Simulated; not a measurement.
Entries from a set of simulations; values are calculated unless marked as measured.

```
! title: The NbSi2As4 monolayer between two gates
! method: plane-wave DFT, PBE-D3(BJ), built-in PAW (and 2 further levels or steps)
! program: unnamed code
! settings of one run: cutoff 420 eV, 36×36×1 k-mesh, Fermi-Dirac occupations, smearing width 0.05 eV, 1 layers, stack NbSi2As4 monolayer, gates two, alike, added electrons 0, PAW set soft 2, distance from the layer to a gate 4 Å
! cost: 12 runs, 34 min in all on 4 threads of Arm Neoverse V2, shared host (the runs of this entry)
! notes: The program’s warnings: xc potential rough in thin density. The first relaxation ran with spin and lost its moment, and the later runs have none; other magnetic states were not tried. Spin-orbit coupling is left out. The outer anions sit over the metal atoms, one of several polytypes of such layers and not the lowest for every compound.
! gap with uncharged gates: none
! gate voltage at 15×10¹³ holes per cm²: -4.30 V
! gate voltage at 15×10¹³ electrons per cm²: +4.16 V
! total capacitance near 11.5×10¹³ holes per cm²: 5.55 µF/cm²
CELL_PARAMETERS angstrom
3.62487 0.00000 0.00000
-1.81244 3.13923 0.00000
0.00000 0.00000 49.18830
ATOMIC_POSITIONS crystal
As 0.00000 0.00000 0.39847
Si 0.33333 0.66667 0.42089
As 0.33333 0.66667 0.46849
Nb 0.00000 0.00000 0.50000
As 0.33333 0.66667 0.53151
Si 0.33333 0.66667 0.57911
As 0.00000 0.00000 0.60153
```

[Logs are printed without paths, hosts, clocks, repeated set-up lines and the standing remarks that a program may print on its own settings, such as how far it seeks lower states.]

[Hosts, paths, dates, database ids (printed as entryN), source tags and the programs' standing remarks are cut or masked in the printed files.]

[Maps of the electrostatic potential energy from the program leave out the sawtooth potential of an applied field or a dipole correction, so their vacuum need not be flat; planar profiles and work functions include it.]
